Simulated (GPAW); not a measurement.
# Sc2CCl2 MXene monolayer: work function by functional and basis, part 2 of 2

Aim: the work function of both faces of Sc2CCl2 MXene monolayer, and its spread over functionals and bases. Where a layer proves gapped, the work function hangs on where the smearing puts the Fermi level, and the band edges take its place.

GPAW 26.7.0; GPAW, PAW setups; layer in a repeated cell with vacuum, relaxation of atoms and in-plane cell (the session's first sound run).

So far, upper work function (eV): step 3 (the slab's potential, PBE, GPAW) 5.52; step 6 (LDA) 5.80; step 7 (GPAW, PAW setups) 5.90; step 8 (revPBE) 5.41; step 9 (mode fd, grid spacing 0.18 Å, PBE, GPAW) 5.52.

## 10. Atomic orbitals: mode = "lcao"

Atom-centred orbitals end a few angstrom from the surface, which tests how much the density's tail matters.

run.py reads:

```python
import json
import numpy as np
from ase import Atoms
from gpaw import GPAW

slab = Atoms(
    ['Cl', 'Sc', 'C', 'Sc', 'Cl'],
    positions=[
        [-0.00000, 1.98702, 9.00000],
        [1.72081, 0.99351, 10.67011],
        [0.00000, 0.00000, 11.90014],
        [-0.00000, 1.98702, 13.13018],
        [1.72081, 0.99351, 14.80029]],
    cell=[[3.44162, -0.0, 0.0], [-1.72081, 2.98053, 0.0], [0.0, 0.0, 23.8003]],
    pbc=[True, True, False])

slab.calc = GPAW(mode='lcao', basis='dzp', h=0.18, xc='PBE', kpts={'size': (12, 12, 1), 'gamma': True},
                 occupations={'name': 'fermi-dirac', 'width': 0.05}, nbands='120%',
                 convergence={'density': 1e-05}, maxiter=200,
                 poissonsolver={'dipolelayer': 'xy'},
                 symmetry={'tolerance': 1e-3}, txt='slab.txt')
result = {}
energy = slab.get_potential_energy()
fermi = slab.calc.get_fermi_level()
v = slab.calc.get_electrostatic_potential().mean((0, 1)) - fermi
n = slab.calc.get_pseudo_density().mean((0, 1))
L = slab.cell[2, 2]
z = np.arange(len(v)) * L / len(v)
low, high = slab.positions[:, 2].min(), slab.positions[:, 2].max()
below, above = np.interp([low - 6.8, high + 6.8], z, v)
slopes = [np.interp(x, z, np.gradient(v, z)) for x in (low - 6.8, high + 6.8)]
eps = np.array([[slab.calc.get_eigenvalues(k, s) for k in range(len(slab.calc.get_ibz_k_points()))]
                for s in range(slab.calc.get_number_of_spins())]) - fermi
top, bottom = eps[eps < 0].max(), eps[eps > 0].min()
dipole = slab.get_dipole_moment()[2]
print(f'energy {energy:.4f} eV, Fermi level {fermi:.4f} eV, dipole {dipole:.5f} e A')
print(f'potential 6.8 A off the faces, from the Fermi level: lower {below:.4f} eV, upper {above:.4f} eV')
print(f'slope of the potential there: lower {slopes[0]:.5f}, upper {slopes[1]:.5f} eV/A')
print(f'nearest levels on the mesh: {top:.4f} and {bottom:.4f} eV')
print('magnetic moment', round(slab.get_magnetic_moment(), 3))
result.update(energy=energy, fermi=fermi, dipole=dipole, below=below, above=above, slopes=slopes, edges=[top, bottom],
              z=z.tolist(), v=v.tolist(), n=n.tolist(), positions=slab.positions.tolist(),
              forces=slab.get_forces(apply_constraint=False).tolist(), moments=slab.get_magnetic_moments().tolist())
json.dump(result, open('result.json', 'w'))
```

The run is started by

```sh
OMP_NUM_THREADS=1 OPENBLAS_NUM_THREADS=1 python run.py
```

Run time: 3.7 min. Hardware: 1 thread of Intel Xeon Platinum 8559C (Emerald Rapids), shared host; peak memory 0.31 GiB.

This step gave:

```yaml
levels_nearest_the_fermi_level_on_the_mesh: -0.4340, 0.4330 eV from the Fermi level
upper_work_function: 5.606 eV
lower_work_function: 5.603 eV
upper_ionisation_energy: 6.040 eV
```

The highest filled level lies 0.434 eV under the Fermi level, so the ionisation energy from the upper face is 5.606 + 0.434 = 6.040 eV, against 5.965 eV in the base run.

## 11. The ladder

Times are for 1 thread of Intel Xeon Platinum 8559C (Emerald Rapids), shared host. Results by setting:

```csv
no.,run,upper ionisation energy (eV),time,memory (GiB)
1,pw,5.965,51 s,0.29
2,RPBE,5.879,52 s,0.29
3,optPBE vdW,6.209,63 s,0.5
4,LDA,6.196,51 s,0.29
5,vdW DF2,6.414,68 s,0.5
6,revPBE,5.872,51 s,0.29
7,fd,5.967,2.6 min,0.68
8,lcao,6.040,3.7 min,0.31
```

## 12. Side by side

Results and costs are gathered.

This step: comparison of work functions, dipole and cost (GPAW 26.7.0).

Ladder, by row:

| step | code | work function, upper (eV) | work function, lower (eV) | dipole (e Å) | wall time (s) | peak memory (GiB) | threads |
| --- | --- | --- | --- | --- | --- | --- | --- |
| pw | GPAW | 5.516 | 5.513 | -1.33e-4 | 51.29 | 0.29 | 1 |
| RPBE | GPAW | 5.408 | 5.405 | -1.33e-4 | 52.03 | 0.29 | 1 |
| optPBE-vdW | GPAW | 5.73 | 5.727 | -1.33e-4 | 62.66 | 0.5 | 1 |
| LDA | GPAW | 5.796 | 5.793 | -1.32e-4 | 50.62 | 0.29 | 1 |
| vdW-DF2 | GPAW | 5.898 | 5.895 | -1.33e-4 | 67.69 | 0.5 | 1 |
| revPBE | GPAW | 5.407 | 5.404 | -1.33e-4 | 51.14 | 0.29 | 1 |
| fd | GPAW | 5.518 | 5.515 | -1.68e-4 | 157.8 | 0.68 | 1 |
| lcao | GPAW | 5.606 | 5.603 | -1.68e-4 | 224.8 | 0.31 | 1 |

## 13. A changed run

One more run, with changed settings.

This step: GPAW, PAW setups; slab in vacuum (GPAW 26.7.0).

Edit run.py of step 10 so:

```diff
@@ -3,3 +3,3 @@
 from ase import Atoms
-from gpaw import GPAW
+from gpaw import GPAW, PW
 
@@ -16,5 +16,5 @@
 
-slab.calc = GPAW(mode='lcao', basis='dzp', h=0.18, xc='PBE', kpts={'size': (12, 12, 1), 'gamma': True},
-                 occupations={'name': 'fermi-dirac', 'width': 0.05}, nbands='120%',
-                 convergence={'density': 1e-05}, maxiter=200,
+slab.calc = GPAW(mode=PW(500), xc='PBE', kpts={'size': (12, 12, 1), 'gamma': True},
+                 occupations={'name': 'fermi-dirac', 'width': 0.05}, nbands='160%',
+                 convergence={'density': 1e-05}, maxiter=50,
                  poissonsolver={'dipolelayer': 'xy'},
@@ -29,4 +29,4 @@
 low, high = slab.positions[:, 2].min(), slab.positions[:, 2].max()
-below, above = np.interp([low - 6.8, high + 6.8], z, v)
-slopes = [np.interp(x, z, np.gradient(v, z)) for x in (low - 6.8, high + 6.8)]
+below, above = np.interp([low - 1.0, high + 1.0], z, v)
+slopes = [np.interp(x, z, np.gradient(v, z)) for x in (low - 1.0, high + 1.0)]
 eps = np.array([[slab.calc.get_eigenvalues(k, s) for k in range(len(slab.calc.get_ibz_k_points()))]
@@ -36,3 +36,3 @@
 print(f'energy {energy:.4f} eV, Fermi level {fermi:.4f} eV, dipole {dipole:.5f} e A')
-print(f'potential 6.8 A off the faces, from the Fermi level: lower {below:.4f} eV, upper {above:.4f} eV')
+print(f'potential 1.0 A off the faces, from the Fermi level: lower {below:.4f} eV, upper {above:.4f} eV')
 print(f'slope of the potential there: lower {slopes[0]:.5f}, upper {slopes[1]:.5f} eV/A')
```

Run time: 51 s. Hardware: 1 thread; peak memory 0.29 GiB.

The run finished. A setting was moved off its sound value on purpose, so it serves as a test and not as the result.

The fault put into the input: the potential probed 1 A off the face (probe = 1.0).

## 14. Outcome

| Quantity | Value |
| --- | --- |
| work function, both faces (Fermi level placed in the gap by the smearing) | 5.52 eV |
| ionisation energy from the upper face (highest filled level on the mesh) | 5.96 eV |
| electron affinity from the upper face (lowest empty Kohn-Sham level on the mesh) | 5.07 eV |
| dipole along the normal | -1.3e-4 e Å |

In words: With plane waves and PBE the ionisation energy from the upper face is 5.96 eV and the Kohn-Sham electron affinity 5.07 eV. The levels nearest the Fermi level on the mesh lie 0.893 eV apart, so the slab is gapped there: the smearing puts the Fermi level inside the gap, and from either face the ionisation energy is the work function plus 0.45 eV. Both are Kohn-Sham levels on the mesh, and semilocal gaps are too small, so the affinity tends to come out too large and the ionisation energy too small. Work functions of a gapped slab move with the place of the Fermi level in the gap; over the runs without a planted fault the highest filled level on the mesh lies 5.87 (revPBE) to 6.41 eV (vdW-DF2) under the upper vacuum level. The starting lattice was a guess from atomic radii; the relaxation moved it by 7 %. The layer's cell and atoms come from the relaxation; spin-orbit coupling and temperature are left out.

[Logs are printed without paths, hosts, clocks, repeated set-up lines and the standing remarks that a program may print on its own settings, such as how far it seeks lower states.]

[Hosts, paths, dates, database ids (printed as entryN), source tags and the programs' standing remarks are cut or masked in the printed files.]
